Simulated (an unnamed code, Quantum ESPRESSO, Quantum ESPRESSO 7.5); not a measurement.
## Band edges of 2H-HfBr2, 1 layer under strain

Wanted: deformation of the bands of 2H-HfBr2, 1 layer, driven from Python.

Program: Quantum ESPRESSO 7.5. Level of theory: plane-wave DFT, PBE, GBRV ultrasoft pseudopotentials (geometry by the unnamed code with PAW datasets; geometry under PBE). Results are calculated unless marked as measured.

## Step 1: The structure

The cell holds 3 atoms: 2 Br and 1 Hf. Its edges and angles: a = 3.798 Å, b = 3.798 Å, c = 18.742 Å, α = 90.0°, β = 90.0°, γ = 120.0°. It derives from HfBr2. Vacuum lies along c.

This sheet is a model structure: its symmetry is held, and its stability is not tested here.

## Step 2: Geometry from the unnamed code

The geometry comes first, from a plane-wave PAW code, so that the later runs on this slab share one structure.

Contents of input.yaml:

```yaml
crystal:
  lattice:
    - [3.7983, 0.0, 0.0]
    - [-1.89915, 3.2894242912, 0.0]
    - [0.0, 0.0, 18.7415390523]
  atoms:
    - { symbol: Br, position: [0.3333333333, 0.6666666667, 0.4001805817] }
    - { symbol: Hf, position: [0.0, 0.0, 0.5] }
    - { symbol: Br, position: [0.3333333333, 0.6666666667, 0.5998194183] }
kpoints:
  mp_grid: { grid: [12, 12, 1] }
hamiltonian:
  xc: pbe
scf:
  occupations: { method: fermi_dirac, width: 0.05 }
  convergence: { dr2_threshold: 1.0e-08 }
efield:
  axis: 3
  dipole_correction: true
  ramp_position: 0.97
  ramp_width: 0.04
relax:
  f_tol: 0.01
  cell: { fix: [c, alpha, beta] }
output:
  write_potential: true
  write_density: true
  volumetric_format: npy
```

Launch:

```console
> dft run input.yaml --threads 4 --pin off --max-ram 8192MiB --backend cpu --events-out ev --progress --plain --runs-dir out
```

Numbers of over 12 decimals in the logs are rounded to 6 here.

The log of the run:

```text
Warning: relax.cell: scf.convergence.dr2_threshold = 1e-8 eV is looser than the 3e-10 eV advised for a relaxation that steers and ends on the stress (1e-10 eV for each atom of the cell: 3). What an SCF threshold leaves in a stress goes as its square root, and in the free energy as the threshold itself, and one threshold admits the most on a small cell: [figures from the program's tests cut] Set scf.convergence.dr2_threshold to 3e-10 eV or tighter. The threshold is an SCF's pass mark: one that does not reach it within its budget of iterations ends unconverged, or closes short of it on a stop that the run arms, and scf.convergence.dr2_threshold's page says what that costs each kind of run
Engine: dft, aarch64-unknown-linux-gnu
Pseudopotentials: kind: paw
Pseudopotential: Br, paw, valence charge 7, recommended cutoff 420 eV (normal), Br.paw
Pseudopotential: Hf, paw, valence charge 26, recommended cutoff 420 eV (normal), Hf.paw
Functional definition: PBE
  parameter kappa = 0.804
  parameter beta = 0.066725
  exchange = pbe_x(kappa = kappa, mu = beta*pi^2/3)
  correlation = pbe_c(beta = beta)
Crystal: 3 atoms, lattice volume = 234.161 Å³
Basis set: ecut = 420 eV, 4611 PW (Γ), exchange–correlation on 54×54×256 points (8 copies of the dense FFT grid, shifted against one another)
Bands: 24, of which v1, the nominal top of the filled ones, is band 20 counted from 1 (19 counted from 0)
Symmetry: 6 space group operations
k-points: 19 of 144 (time reversal used)
Non-local potential: Br, projectors of the file, l = 0: 2, l = 1: 2, l = 2: 2
Non-local potential: Hf, projectors of the file, l = 0: 3, l = 1: 2, l = 2: 2, l = 3: 3
PAW form: soft (Blöchl's): semilocal exchange-correlation on the pseudo side does not see the compensation charge
PAW one-centre angular grid: Br, 110 points (default); XC on 64 Gauss nodes
PAW one-centre angular grid: Hf, 590 points (default); XC on 64 Gauss nodes
Initial density: superposition of atomic densities (neutral atoms: chi_scale 0, normalization atom), corrected by the library's trained network
Initial wavefunctions: pseudopotential atomic-orbital guess
Functional: x = pbe(κ = 0.804, μ = 0.219515), c = pbe(β = 0.066725)
SCF iter   1: F=—  HF=-21290.598365 eV  |F-HF|=—  |Δ(HF+E_count)|=         —  Δρ=2.10e-3  dr2=1.74e-2  ethr=1.77e-3  p=0.000 e·Å  D=2.86e-4 V/Å  ΔV_dip=-0.01 eV  dr2_dipole=3.15e-7  V_vac-E_F(+/−)=3.22/3.22 eV  ⟨swp⟩=7.4  Hψ=2214  notcnv=0
efield: sawtooth ramp at fractional position 0.9700 (set: `efield.ramp_position`, or a place that a band, a saddle search or an elastic batch's reference lends), width 0.0400; the density the first Hamiltonian is built on has a dipole p = 0.000 e·Å; the dipole correction subtracts the counter field D = 2.86e-4 V/Å, which shifts the + side's vacuum level by -0.01 eV against the − side's; the planar-averaged density in the ramp window peaks in size at 2.8e-5 e/Å³
preconditioner: auto → Resta (q_TF=auto, 2.032 Å⁻¹)  ε∞=2.3  [insulator: Δε(μ)=0.597 eV  Ē_g=11.817 eV  σ=0.050 eV  W_gap=0.99  n_scr=42 (ndim 8)  ℏωp=13.7 eV  f_vac=0.627  D(μ)=0.00/eV (n_scr^D=0)  ε∞_Penn≈2.3  vacuum switching on, ρ_ref=1.0e-2 e/Å³]
SCF iter   2: F=—  HF=-21290.598844 eV  |F-HF|=—  |Δ(HF+E_count)|=   4.79e-4  Δρ=1.05e-3  dr2=2.36e-3  ethr=4.35e-5  p=0.000 e·Å  D=5.21e-5 V/Å  ΔV_dip=-0.00 eV  dr2_dipole=3.07e-8  V_vac-E_F(+/−)=3.35/3.36 eV  ⟨swp⟩=2.1  Hψ=963  notcnv=0
SCF iter   3: F=—  HF=-21290.599936 eV  |F-HF|=—  |Δ(HF+E_count)|=   1.09e-3  Δρ=4.63e-4  dr2=6.53e-4  ethr=5.90e-6  p=0.000 e·Å  D=6.54e-5 V/Å  ΔV_dip=-0.00 eV  dr2_dipole=4.30e-8  V_vac-E_F(+/−)=3.36/3.36 eV  ⟨swp⟩=2.1  Hψ=758  notcnv=0
SCF iter   4: F=—  HF=-21290.600253 eV  |F-HF|=—  |Δ(HF+E_count)|=   3.17e-4  Δρ=1.32e-4  dr2=3.04e-5  ethr=1.63e-6  p=-0.000 e·Å  D=-1.67e-5 V/Å  ΔV_dip=0.00 eV  dr2_dipole=1.02e-8  V_vac-E_F(+/−)=3.38/3.38 eV  ⟨swp⟩=3.1  Hψ=883  notcnv=0
SCF iter   5: F=—  HF=-21290.600306 eV  |F-HF|=—  |Δ(HF+E_count)|=   5.28e-5  Δρ=5.01e-5  dr2=5.36e-6  ethr=7.60e-8  p=0.000 e·Å  D=1.08e-5 V/Å  ΔV_dip=-0.00 eV  dr2_dipole=4.92e-9  V_vac-E_F(+/−)=3.39/3.39 eV  ⟨swp⟩=2.2  Hψ=841  notcnv=0
SCF iter   6: F=—  HF=-21290.600393 eV  |F-HF|=—  |Δ(HF+E_count)|=   8.71e-5  Δρ=1.26e-5  dr2=3.70e-7  ethr=1.34e-8  p=-0.000 e·Å  D=-5.83e-6 V/Å  ΔV_dip=0.00 eV  dr2_dipole=8.25e-10  V_vac-E_F(+/−)=3.39/3.39 eV  ⟨swp⟩=2.0  Hψ=837  notcnv=0
SCF iter   7: F=—  HF=-21290.600393 eV  |F-HF|=—  |Δ(HF+E_count)|=   6.24e-7  Δρ=2.86e-6  dr2=3.01e-8  ethr=9.24e-10  p=0.000 e·Å  D=1.24e-5 V/Å  ΔV_dip=-0.00 eV  dr2_dipole=4.47e-9  V_vac-E_F(+/−)=3.39/3.39 eV  ⟨swp⟩=2.1  Hψ=589  notcnv=0
SCF iter   8: F=—  HF=-21290.600393 eV  |F-HF|=—  |Δ(HF+E_count)|=   5.17e-8  Δρ=1.47e-6  dr2=2.79e-8  ethr=2.50e-11  p=-0.000 e·Å  D=-1.75e-5 V/Å  ΔV_dip=0.00 eV  dr2_dipole=9.33e-9  V_vac-E_F(+/−)=3.39/3.39 eV  ⟨swp⟩=10.3  Hψ=3427  notcnv=0
SCF iter   9: F=-21290.600393 eV  HF=-21290.600393 eV  |F-HF|=7.39e-10  |Δ(HF+E_count)|=   4.99e-9  Δρ=4.79e-7  dr2=3.38e-10  ethr=2.50e-11  p=0.000 e·Å  D=8.15e-7 V/Å  ΔV_dip=-0.00 eV  dr2_dipole=5.06e-12  V_vac-E_F(+/−)=3.39/3.39 eV  ⟨swp⟩=7.5  Hψ=3250  notcnv=0
SCF 1 converged in 9 iterations: F = -21290.600393 eV  dr2 = 3.38e-10
  greatest PAW one-centre occupation: 0.998 electrons in one spin orbital (limit 2), on the Hf atom at site 1 (counted from 0), in its partial waves of l = 3
relax step   1: F+E_penalty+E_count = -21290.60039340 eV  Δ(F+E_penalty+E_count) = +0.000e0 eV  max|allowed force component| = 8.273e-1 eV/Å  Δτ_max = 0.0000 Å  P = -3.209 GPa  Ω = 234.161 Å³  fix = [c, alpha, beta]  reactions: c -2.118 GPa  (9 SCF iters, accepted)
Crystal: 3 atoms, lattice volume = 211.599 Å³
Basis set: ecut = 420 eV, 4107 PW (Γ), exchange–correlation on 54×54×256 points (8 copies of the dense FFT grid, shifted against one another)
Initial density: handed on by an earlier stage of this run
Initial wavefunctions: those handed on with the density
iter 1 solved again at ethr=8.36e-4 eV; its pass at ethr=3.10e-3 eV (dr2=3.34e-1 eV) is discarded
SCF iter   1: F=—  HF=-21291.110644 eV  |F-HF|=—  |Δ(HF+E_count)|=         —  Δρ=5.91e-3  dr2=3.32e-1  ethr=8.36e-4  p=0.000 e·Å  D=7.60e-7 V/Å  ΔV_dip=-0.00 eV  dr2_dipole=5.12e-11  V_vac-E_F(+/−)=3.50/3.50 eV  ⟨swp⟩=1.1  Hψ=3145  notcnv=0
[...]
SCF 3 converged in 9 iterations: F = -21291.079712 eV  dr2 = 6.88e-9
relax step   3: F+E_penalty+E_count = -21291.07971195 eV  Δ(F+E_penalty+E_count) = -3.760e-2 eV  max|allowed force component| = 1.680e-1 eV/Å  Δτ_max = 0.1382 Å  P = +0.468 GPa  Ω = 190.418 Å³  energy of the carried Pulay correction = +1.690e-3 eV  fix = [c, alpha, beta]  reactions: c -0.539 GPa  (9 SCF iters, accepted)
[...]
relax step   4: F+E_penalty+E_count = -21291.11194244 eV  Δ(F+E_penalty+E_count) = -3.223e-2 eV  max|allowed force component| = 4.170e-3 eV/Å  Δτ_max = 0.0562 Å  P = -0.045 GPa  Ω = 198.972 Å³  energy of the carried Pulay correction = +1.333e-3 eV  fix = [c, alpha, beta]  reactions: c -0.013 GPa  (8 SCF iters, accepted)
[...]
relax step   5: F+E_penalty+E_count = -21291.11203894 eV  Δ(F+E_penalty+E_count) = -9.649e-5 eV  max|allowed force component| = 2.074e-3 eV/Å  Δτ_max = 0.0008 Å  P = +0.003 GPa  Ω = 198.538 Å³  energy of the carried Pulay correction = +1.350e-3 eV  fix = [c, alpha, beta]  reactions: c +0.005 GPa  (5 SCF iters, accepted)
Basis set: ecut = 420 eV, 3837 PW (Γ), exchange–correlation on 48×48×256 points (8 copies of the dense FFT grid, shifted against one another)
Initial wavefunctions: pseudopotential atomic-orbital guess (no wavefunctions were taken with the density)
iter 1 solved again at ethr=1.85e-7 eV; its pass at ethr=3.10e-3 eV (dr2=7.41e-5 eV) is discarded
SCF iter   1: F=—  HF=-21291.110628 eV  |F-HF|=—  |Δ(HF+E_count)|=         —  Δρ=6.01e-5  dr2=8.88e-7  ethr=1.85e-7  p=0.000 e·Å  D=6.41e-7 V/Å  ΔV_dip=-0.00 eV  dr2_dipole=9.12e-14  V_vac-E_F(+/−)=3.03/3.03 eV  ⟨swp⟩=4.3  Hψ=4126  notcnv=0
efield: sawtooth ramp at fractional position 0.9700 (set: `efield.ramp_position`, or a place that a band, a saddle search or an elastic batch's reference lends), width 0.0400; the density the first Hamiltonian is built on has a dipole p = 0.000 e·Å; the dipole correction subtracts the counter field D = 6.41e-7 V/Å, which shifts the + side's vacuum level by -0.00 eV against the − side's; the planar-averaged density in the ramp window peaks in size at 1.4e-7 e/Å³
preconditioner: auto → Resta (q_TF=auto, 2.089 Å⁻¹)  ε∞=2.5  [insulator: Δε(μ)=0.889 eV  Ē_g=12.265 eV  σ=0.050 eV  W_gap=1.00  n_scr=18 (ndim 8)  ℏωp=14.9 eV  f_vac=0.626  D(μ)=0.00/eV (n_scr^D=0)  ε∞_Penn≈2.5  vacuum switching on, ρ_ref=1.1e-2 e/Å³]
SCF iter   2: F=—  HF=-21291.110613 eV  |F-HF|=—  |Δ(HF+E_count)|=   1.48e-5  Δρ=4.39e-5  dr2=1.78e-6  ethr=2.22e-9  p=0.000 e·Å  D=7.31e-7 V/Å  ΔV_dip=-0.00 eV  dr2_dipole=5.98e-13  V_vac-E_F(+/−)=3.03/3.03 eV  ⟨swp⟩=3.1  Hψ=967  notcnv=0
SCF iter   3: F=—  HF=-21291.110613 eV  |F-HF|=—  |Δ(HF+E_count)|=   1.66e-7  Δρ=2.12e-5  dr2=2.29e-7  ethr=2.22e-9  p=0.000 e·Å  D=5.53e-7 V/Å  ΔV_dip=-0.00 eV  dr2_dipole=7.95e-14  V_vac-E_F(+/−)=3.03/3.03 eV  ⟨swp⟩=2.0  Hψ=836  notcnv=0
SCF iter   4: F=—  HF=-21291.110614 eV  |F-HF|=—  |Δ(HF+E_count)|=   3.33e-7  Δρ=7.94e-6  dr2=6.79e-8  ethr=5.74e-10  p=0.000 e·Å  D=6.74e-7 V/Å  ΔV_dip=-0.00 eV  dr2_dipole=1.37e-13  V_vac-E_F(+/−)=3.03/3.03 eV  ⟨swp⟩=2.0  Hψ=721  notcnv=0
SCF iter   5: F=-21291.110614 eV  HF=-21291.110614 eV  |F-HF|=5.26e-9  |Δ(HF+E_count)|=   4.51e-8  Δρ=2.18e-6  dr2=2.00e-9  ethr=2.50e-11  p=0.000 e·Å  D=5.88e-7 V/Å  ΔV_dip=-0.00 eV  dr2_dipole=8.75e-14  V_vac-E_F(+/−)=3.03/3.03 eV  ⟨swp⟩=9.3  Hψ=3890  notcnv=0
SCF 6 converged in 5 iterations: F = -21291.110614 eV  dr2 = 2.00e-9
relax step   6: F+E_penalty+E_count = -21291.11061359 eV  Δ(F+E_penalty+E_count) = +1.425e-3 eV  max|allowed force component| = 2.142e-3 eV/Å  Δτ_max = 0.0000 Å  P = +0.003 GPa  Ω = 198.538 Å³  fix = [c, alpha, beta]  reactions: c +0.006 GPa  stress off target by 1.34e-3 GPa on what of the cell is left free  SCF on the basis re-selected at this cell (its energy is not comparable with the rows above)  (5 SCF iters)
basis re-selected at this cell: Δ(F+E_penalty+E_count) = +1.425e-3 eV, ΔP = -0.000 GPa vs the last step (what re-selecting the basis moved, of the pressure what is left beyond the Pulay correction that the steps carried, after the strain that the cell walked since its last selection, with what the two solves' SCF thresholds leave and, on support functions, any second-order correction that the steps lacked; it is no measure of the basis error at this ecutwfc). The dense FFT grid was sized anew with the basis: this SCF ran on 24×24×128 points, the steps before it on 27×27×128, so part of this shift can come from that change (see relax.cell in the input reference). [rest of the remark cut]
WARN: The output density's exchange-correlation potential varies sharply where the density is thin. Do not read a vacuum level from v_tot or v_xc, or from such a field of the output density. On a cell that repeats whose density bears no net charge and no dipole along the vacuum's axis use v_es (v_loc + v_h of the components); under efield.dipole_correction with no amplitude use v_es + v_field, which holds any externa [...]
SCF converged after 5 iterations
Free energy (F): -21291.110614 eV
Harris-Foulkes:  -21291.110614 eV  (|F-HF|=5.26e-9)
Internal energy: -21291.110602 eV  (E = F + TS)
E sigma→0 (E₀):  -21291.110608 eV
Entropy (-TS):   -0.000012 eV (-0.004 meV/atom)
Fermi energy:    2.437824 eV
Dipole field:    D = 0.000001 V/Å  (p = 0.000001 e·Å, saw-weighted, corrected)
Work function:   Φ+ = 3.0266 eV   Φ− = 3.0266 eV
Levels:          The Fermi level and band energies are counted from a zero that moves with the ramp; work functions are not
--- Per-component energies (eV) ---
  E_band       = -551.782741
  E_kinetic    = 689.569911
  E_local      = -32420.447001  (includes V_loc(G=0)·N_el)
  E_nonlocal   = -1104.389366
  E_hartree    = 15675.671962
  E_xc         = -828.247852
  E_vxc        = -472.708704  (∫ρ·V_xc dr)
  E_paw        = -11418.941488  (= ΣΔE_a)
  E_vpaw       = 1404.845414  (= ΣTr[D̂ρ^β])
  E_aug_tail   = -0.000002  (compensation charges beyond the density's cutoff)
  E_efield     = 0.000000  (sawtooth field / dipole correction)
  E_vefield    = -0.000007  (∫n·V_field dr)
  E_ewald      = 8115.673233
  E_smearing   = -0.000012  (= −TS)
  E_closure    = -0.000000  (closes the sum)
  Σ components = -21291.110614   (vs F -21291.110614, Δ=0.00e0)
--- Forces (eV/Å), atoms counted from 1 ---
  atom   1  Br    -0.00000000    -0.00000000    -0.00213427
  atom   2  Hf    -0.00000000     0.00000000    -0.00000792
  atom   3  Br     0.00000000    -0.00000000     0.00214200
  max |Σ_I F_I| component: 1.96e-7 eV/Å
--- Stress (GPa, compression-positive) ---
        0.001342       0.000000       0.000000
        0.000000       0.001342      -0.000000
        0.000000      -0.000000       0.006304
  P = ⅓ Tr σ = 0.0030 GPa (0.030 kbar)
--- Band table (eV; the first three rows and the last of 19) ---
  k-point 0: bands = [... 16 lower, -1.7995, -1.5250, -1.5250, 1.2232, 3.3498, 3.3498, 3.5455, 4.0994]
  k-point 1: bands = [... 16 lower, -1.8098, -1.7775, -1.6270, 1.2553, 3.1870, 3.4223, 3.9337, 3.9815]
  k-point 2: bands = [... 16 lower, -2.3589, -1.8831, -1.8451, 1.2668, 2.9846, 3.6637, 3.9149, 4.4862]
  k-point 18: bands = [... 16 lower, -3.7401, -3.6404, -2.9496, 2.0479, 4.1133, 4.3006, 4.7483, 5.8071]
--- Relaxed structure (5 steps of the walk, 5 accepted, 1 SCFs on fresh bases) ---
  F+E_penalty+E_count = -21291.11061359 eV   max|allowed force component| = 2.142e-3 eV/Å   (the final SCF, on the basis selected at the relaxed cell)
  cell:  # Å, volume = 198.5383 Å³
    - [3.497472, 0, 0]
    - [-1.748736, 3.028900, 0]
    - [0, 0, 18.7415390523]
  atoms:
    - { symbol: Br, position: [0.333333, 0.666667, 0.401365] }
    - { symbol: Hf, position: [0, -2.878355989888596e-17, 0.500000] }
    - { symbol: Br, position: [0.333333, 0.666667, 0.598635] }
```

Elapsed: 13 s, on 4 threads of Arm Neoverse V2, shared host; peak memory 0.59 GiB; 49 s of CPU time.

The steps of the relaxation:

```csv
step,energy less that of the first step (eV),largest force component (eV/Å),pressure (GPa),volume (Å³)
1,0.0000,0.8273,-3.21,234.16
2,-0.4417,0.2503,-0.52,211.60
3,-0.4793,0.1680,0.47,190.42
4,-0.5115,0.0042,-0.05,198.97
5,-0.5116,0.0021,0.00,198.54
6*,-0.5102,0.0021,0.00,198.54
```

Relaxation steps marked * repeat the geometry before them on a plane-wave basis chosen anew for their cell, so energy and pressure can jump there.

| cell as run | before | after | change |
| --- | --- | --- | --- |
| a (Å) | 3.798 | 3.497 | -7.9 % |
| b (Å) | 3.798 | 3.497 | -7.9 % |

The atoms that moved most (Å, along periodic axes as changes of fractional coordinates times the final cell, across vacuum about the mean position):

```
atom     dx     dy      dz  length
 Br3  0.000  0.000  -0.022   0.022
 Br1  0.000  0.000   0.022   0.022
```

Final coordinates:

```cif
data_structure
_symmetry_space_group_name_H-M 'P 1'
_symmetry_Int_Tables_number 1
_cell_length_a 3.4975
_cell_length_b 3.4975
_cell_length_c 18.7415
_cell_angle_alpha 90.000
_cell_angle_beta 90.000
_cell_angle_gamma 120.000
_cell_volume 198.54
loop_
_atom_site_label
_atom_site_type_symbol
_atom_site_fract_x
_atom_site_fract_y
_atom_site_fract_z
_atom_site_occupancy
Br1 Br 0.33333 0.66667 0.40137 1
Hf2 Hf 0.00000 0.00000 0.50000 1
Br3 Br 0.33333 0.66667 0.59863 1
```

This step gave:

```
free energy                                                      : -21291.1106 eV
Fermi energy                                                     : 2.438 eV
gap by band count                                                : 0.8886 eV
symmetry operations                                              : 6
dipole along the normal                                          : 1.08e-6 e·Å
vacuum level at the upper face over a Fermi level inside the gap : 3.027 eV
vacuum level at the lower face over a Fermi level inside the gap : 3.027 eV
```

(Continued in part 2 of 2.)

[Logs are printed without paths, hosts, clocks, repeated set-up lines and the standing remarks that a program may print on its own settings, such as how far it seeks lower states.]

[Hosts, paths, dates, database ids (printed as entryN), source tags and the programs' standing remarks are cut or masked in the printed files.]

[Maps of the electrostatic potential energy from the unnamed code leave out the sawtooth potential of an applied field or a dipole correction, so their vacuum need not be flat; planar profiles and work functions include it.]
